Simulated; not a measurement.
## Structural relaxation of random wurtzite alloy of AlN and GaN (72 atoms)

The cell holds 72 atoms: 27 Ga, 36 N and 9 Al. Cell: a = 9.509 Å, b = 9.509 Å, c = 10.268 Å, α = 90.0°, β = 90.0°, γ = 120.0°. It derives from AlN (wurtzite) and GaN, repeated 3×3×2. wurtzite AlN, 3 x 3 x 2 conventional cells, 27 of 36 Al sites given to Ga at random (x = 0.750), lattice by Vegard's rule (a = 3.17 A, c = 5.134 A), displaced by a Gaussian of 0.02 A; then relaxed.

```
method                                           : Kohn-Sham DFT, PBEsol, PAW (set soft_2), plane waves
program                                          : unnamed code
settings of one run                              : cutoff 420 eV, 1×1×1 k-mesh, fixed occupations
cost                                             : 3 runs, 48 s in all on 4 threads of Arm Neoverse V2, shared host (the runs of this entry)
notes                                            : One k-point samples the zone, so gaps and level spacings can miss the band edges. The host structure and its lattice constant were typed by rule, without a check against the phase diagram.
energy change in the relaxation                  : -18.3 meV/atom
r.m.s. displacement                              : 0.048 Å
largest displacement                             : 0.084 Å
free energy per atom                             : -1659.2391 eV/atom
density                                          : 5.43 g/cm³
pressure                                         : -0.2677 GPa
r.m.s. force component                           : 0.01016 eV/Å
spacing of highest filled and lowest empty level : 2.34 eV
wall time of the 3 DFT runs                      : 48 s
```

Relaxation lowers the energy by 18.3 meV/atom and moves atoms by 0.048 Å r.m.s.; the r.m.s. force component goes from 0.51 to 0.010 eV/Å, the pressure goes from 0.26 to -0.27 GPa, and the gap from 2.32 to 2.34 eV. By the final cutoffs no bond was broken or made. First to last step the energy falls by 1.317 eV; the largest move, 0.08 Å, is that of N36.

[Logs are printed without paths, hosts, clocks, repeated set-up lines and the standing remarks that a program may print on its own settings, such as how far it seeks lower states.]

[Hosts, paths, dates, database ids (printed as entryN), source tags and the programs' standing remarks are cut or masked in the printed files.]
